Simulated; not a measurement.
# Simulated STM of silicene, 2 layers, AA, part 4 of 4

Aim: Tersoff-Hamann images and vacuum spectra of silicene, 2 layers, AA.

Plane-wave DFT, LDA, built-in PAW (the session's first sound run).

So far, work function, upper face (eV): step 3 (images and spectra, LDA) 4.82; step 4 (another functional: hamiltonian.xc = "pbe") 4.61; step 5 (another functional: hamiltonian.xc = "rpbe") 4.53; step 6 (another functional: hamiltonian.xc = "hse06") 4.75.

**8. The same run with other settings: scf.mixing.algorithm = "msr1" and scf.mixing.beta = 0.1**

Level of this step: plane-wave DFT, LDA, built-in PAW; Tersoff-Hamann images.

Another changed input: it repeats the earlier run that gave the images with scf.mixing.algorithm to msr1 and scf.mixing.beta to 0.1; its output block differs too.

input.yaml

```yaml
crystal:
  lattice:
    - [3.7020422261, 0.0, 0.0]
    - [-1.851021113, 3.2060626137, 0.0]
    - [0.0, 0.0, 20.6129412689]
  atoms:
    - { symbol: Si, position: [0.6666666667, 0.3333333333, 0.4123623062] }
    - { symbol: Si, position: [0.3333333333, 0.6666666667, 0.4594628112] }
    - { symbol: Si, position: [0.6666666667, 0.3333333333, 0.5405371888] }
    - { symbol: Si, position: [0.3333333333, 0.6666666667, 0.5876376938] }
kpoints:
  mp_grid: { grid: [18, 18, 1] }
hamiltonian:
  xc: lda
scf:
  occupations: { method: fermi_dirac, width: 0.05 }
  convergence: { dr2_threshold: 1.0e-09 }
  n_extra_bands: 10
  mixing: { algorithm: msr1, beta: 0.1 }
efield:
  axis: 3
  dipole_correction: true
  ramp_position: 0.97
  ramp_width: 0.06
output:
  band_densities: [{ e_range: [-2.0, 0] }, { e_range: [0, 2.0] }]
  write_potential: true
  write_density: true
  volumetric_format: npy
```

Run with:

```
dft run input.yaml --threads 2 --pin off --max-ram 3072MiB --backend cpu --events-out ev --progress --plain --runs-dir out
```

Numbers of over 12 decimals in the logs are rounded to 6 here.

The program printed:

```text
[...]
Crystal: 4 atoms, lattice volume = 244.655 Å³
Basis set: ecut = 420 eV, 4785 PW (Γ)
Bands: 18, of which v1, the nominal top of the filled ones, is band 8 counted from 1 (7 counted from 0)
Symmetry: 6 space group operations
k-points: 37 of 324 (time reversal used)
[...]
SCF iter   1: F=—  HF=-2432.404735 eV  |F-HF|=—  |Δ(HF+E_count)|=         —  Δρ=2.33e-3  dr2=2.29e-2  ethr=1.77e-3  p=0.000 e·Å  D=6.55e-15 V/Å  ΔV_dip=-0.00 eV  dr2_dipole=5.25e-8  V_vac-E_F(+/−)=4.63/4.63 eV  ⟨swp⟩=8.8  Hψ=5472  notcnv=0  defer=30
[...]
SCF iter  10: F=-2432.402229 eV  HF=-2432.402229 eV  |F-HF|=1.41e-11  |Δ(HF+E_count)|=   7.45e-9  Δρ=2.77e-7  dr2=6.03e-10  ethr=6.25e-12  p=-0.000 e·Å  D=-2.85e-7 V/Å  ΔV_dip=0.00 eV  dr2_dipole=4.17e-12  V_vac-E_F(+/−)=4.82/4.82 eV  ⟨swp⟩=12.8  Hψ=4002  notcnv=0
SCF 1 converged in 10 iterations: F = -2432.402229 eV  dr2 = 6.03e-10
[...]
SCF converged after 10 iterations
Free energy (F): -2432.402229 eV
[...]
Internal energy: -2432.392461 eV  (E = F + TS)
E sigma→0 (E₀):  -2432.397345 eV
Entropy (-TS):   -0.009768 eV (-2.442 meV/atom)
Fermi energy:    -1.202038 eV
Dipole field:    D = 0.000002 V/Å  (p = 0.000003 e·Å, saw-weighted, corrected)
Work function:   Φ+ = 4.8195 eV   Φ− = 4.8195 eV
[...]
--- Band table (eV; the first three rows and the last of 37) ---
  k-point 0: bands = [... 4 lower, -2.8482, -2.7043, -1.0741, -0.7233, -0.7233, 0.5045, 1.1064, 1.1064, ... 6 higher]
  k-point 1: bands = [... 4 lower, -2.9396, -2.6682, -1.1057, -0.8082, -0.6458, 0.6211, 1.0806, 1.2744, ... 6 higher]
  k-point 2: bands = [... 4 lower, -3.1724, -2.5724, -1.9094, -1.0264, -0.2025, 0.8021, 1.2785, 1.7367, ... 6 higher]
  k-point 36: bands = [... 4 lower, -6.9639, -4.6650, -3.3879, -3.3879, 0.4125, 1.1069, 1.1069, 4.1331, ... 6 higher]
--- Band densities, each state counted as filled ---
  window                                       electrons  max residual (eV)  cut levels
  e_range: [-2, 0]                              3.777778             8.9e-6           0
  e_range: [0, 2]                               2.944444             4.9e-4           0
```

It took 20 s on 2 threads of Arm Neoverse N1, shared host; peak memory 0.47 GiB; 38 s of CPU time.

Numbers from this step:

- energy at zero smearing: -2432.3973 eV
- work function, upper face: 4.819 eV
- dipole along the normal: 2.97e-6 e·Å
- decay constant at -2 V: 1.298 Å⁻¹
- decay constant at +2 V: 1.007 Å⁻¹

Tip height over the top atom over a1 and a2. Constant current at the density 4.050e-04 e/Å^3, sample bias -2 V.

Values in Å, 12 rows by 16 columns, each cell a mean:
```
2.87 2.89 2.93 2.98 3.02 3.05 3.07 3.08 3.08 3.07 3.04 3.00 2.96 2.92 2.88 2.86
2.91 2.95 3.00 3.05 3.09 3.12 3.14 3.14 3.13 3.10 3.07 3.02 2.96 2.92 2.88 2.88
2.95 3.01 3.07 3.11 3.15 3.17 3.18 3.17 3.15 3.11 3.06 3.01 2.95 2.91 2.89 2.90
3.00 3.05 3.11 3.15 3.18 3.19 3.19 3.17 3.14 3.09 3.04 2.97 2.92 2.89 2.90 2.93
3.03 3.08 3.13 3.17 3.19 3.19 3.18 3.14 3.10 3.04 2.98 2.92 2.88 2.87 2.91 2.96
3.04 3.09 3.13 3.16 3.16 3.15 3.13 3.09 3.04 2.97 2.91 2.86 2.84 2.86 2.91 2.97
3.04 3.08 3.11 3.12 3.12 3.10 3.07 3.01 2.96 2.89 2.84 2.80 2.81 2.85 2.92 2.97
3.01 3.04 3.06 3.06 3.05 3.02 2.98 2.93 2.88 2.82 2.79 2.78 2.81 2.85 2.91 2.96
2.97 2.99 2.99 2.99 2.97 2.94 2.91 2.86 2.83 2.80 2.79 2.80 2.82 2.86 2.90 2.94
2.92 2.93 2.93 2.92 2.91 2.89 2.87 2.86 2.85 2.84 2.84 2.85 2.86 2.88 2.89 2.91
2.88 2.88 2.88 2.89 2.89 2.90 2.91 2.92 2.92 2.92 2.92 2.91 2.90 2.89 2.89 2.88
2.86 2.87 2.89 2.91 2.94 2.97 2.99 3.00 3.01 3.00 2.99 2.97 2.94 2.91 2.88 2.87
```
Columns: a1 from 0 to 0.96; rows upwards: a2 from 0 to 0.96.

Tip height over the top atom over a1 and a2. Constant current at the density 6.129e-04 e/Å^3, sample bias +2 V.

Values in Å, 12 rows by 16 columns, each cell a mean:
```
2.85 2.87 2.91 2.95 2.99 3.02 3.04 3.05 3.05 3.03 3.01 2.97 2.93 2.89 2.86 2.85
2.89 2.92 2.96 2.99 3.02 3.05 3.06 3.06 3.05 3.03 3.00 2.97 2.93 2.90 2.88 2.87
2.94 2.97 3.00 3.03 3.06 3.07 3.08 3.07 3.06 3.03 3.00 2.97 2.94 2.92 2.91 2.92
2.99 3.02 3.04 3.06 3.07 3.08 3.08 3.07 3.06 3.03 3.01 2.98 2.97 2.96 2.96 2.97
3.03 3.04 3.06 3.07 3.08 3.08 3.07 3.06 3.05 3.03 3.02 3.00 2.99 2.99 3.00 3.01
3.04 3.05 3.06 3.06 3.06 3.06 3.06 3.05 3.04 3.03 3.02 3.02 3.02 3.02 3.02 3.03
3.03 3.04 3.04 3.04 3.04 3.04 3.04 3.03 3.03 3.03 3.03 3.03 3.03 3.03 3.03 3.03
3.01 3.00 3.00 3.00 3.00 3.01 3.01 3.02 3.03 3.03 3.03 3.03 3.03 3.03 3.02 3.01
2.96 2.95 2.95 2.95 2.96 2.98 2.99 3.01 3.02 3.03 3.03 3.03 3.02 3.01 2.99 2.98
2.91 2.90 2.90 2.92 2.94 2.96 2.99 3.01 3.02 3.03 3.03 3.02 3.00 2.98 2.95 2.93
2.86 2.86 2.87 2.90 2.93 2.97 2.99 3.02 3.03 3.03 3.02 3.00 2.98 2.94 2.91 2.88
2.84 2.85 2.87 2.91 2.95 2.99 3.01 3.03 3.04 3.03 3.01 2.99 2.95 2.91 2.87 2.85
```
Columns: a1 from 0 to 0.96; rows upwards: a2 from 0 to 0.96.

| quantity | this run | earlier run | difference |
| --- | --- | --- | --- |
| work function, upper face (eV) | 4.819 | 4.820 | -8.9e-5 |
| decay constant at -2 V (Å⁻¹) | 1.298 | 1.298 | 9.5e-6 |
| corrugation at -2 V, setpoint from 3 Å (Å) | 0.4226 | 0.4226 | 2.8e-6 |
| decay constant at +2 V (Å⁻¹) | 1.007 | 1.007 | 5.4e-5 |
| corrugation at +2 V, setpoint from 3 Å (Å) | 0.2494 | 0.2494 | 2.6e-5 |

Nothing in the table moves by 0.01 in its unit. The run took 10 SCF cycles against 9.

**9. Results**

| Item | Value |
| --- | --- |
| work function | 4.82 eV |
| filled states, sample bias -1.2 V, setpoint the mean density at 3 Å | corrugation 0.44 Å, highest over Si |
| filled states, sample bias -1.2 V, setpoint the mean density at 5 Å | corrugation 0.11 Å, highest over Si |
| filled states, sample bias -2 V, setpoint the mean density at 3 Å | corrugation 0.42 Å, highest over Si |
| filled states, sample bias -2 V, setpoint the mean density at 5 Å | corrugation 0.10 Å, highest over Si |
| filled states, sample bias -2.8 V, setpoint the mean density at 3 Å | corrugation 0.42 Å, highest over Si |
| filled states, sample bias -2.8 V, setpoint the mean density at 5 Å | corrugation 0.11 Å, highest over Si |
| empty states, sample bias +1.2 V, setpoint the mean density at 3 Å | corrugation 0.23 Å, highest over Si |
| empty states, sample bias +1.2 V, setpoint the mean density at 5 Å | corrugation 0.098 Å, highest over Si |
| empty states, sample bias +2 V, setpoint the mean density at 3 Å | corrugation 0.25 Å, highest over Si |
| empty states, sample bias +2 V, setpoint the mean density at 5 Å | corrugation 0.053 Å, highest over Si |
| empty states, sample bias +2.8 V, setpoint the mean density at 3 Å | corrugation 0.29 Å, highest over Si |
| empty states, sample bias +2.8 V, setpoint the mean density at 5 Å | corrugation 0.055 Å, highest over Si |

In words: The bright spots lie over Si in the filled states and over Si in the empty states, with corrugations from 0.053 to 0.44 Å. Between 3 and 5 Å the density falls as exp(−2κz) with κ from 0.90 to 1.30 Å⁻¹, so the current drops by a factor of 6.1 to 13 per ångström. The Tersoff-Hamann model takes an s-wave tip and leaves out forces between tip and sample.

[Logs are printed without paths, hosts, clocks, repeated set-up lines and the standing remarks that a program may print on its own settings, such as how far it seeks lower states.]

[Hosts, paths, dates, database ids (printed as entryN), source tags and the programs' standing remarks are cut or masked in the printed files.]
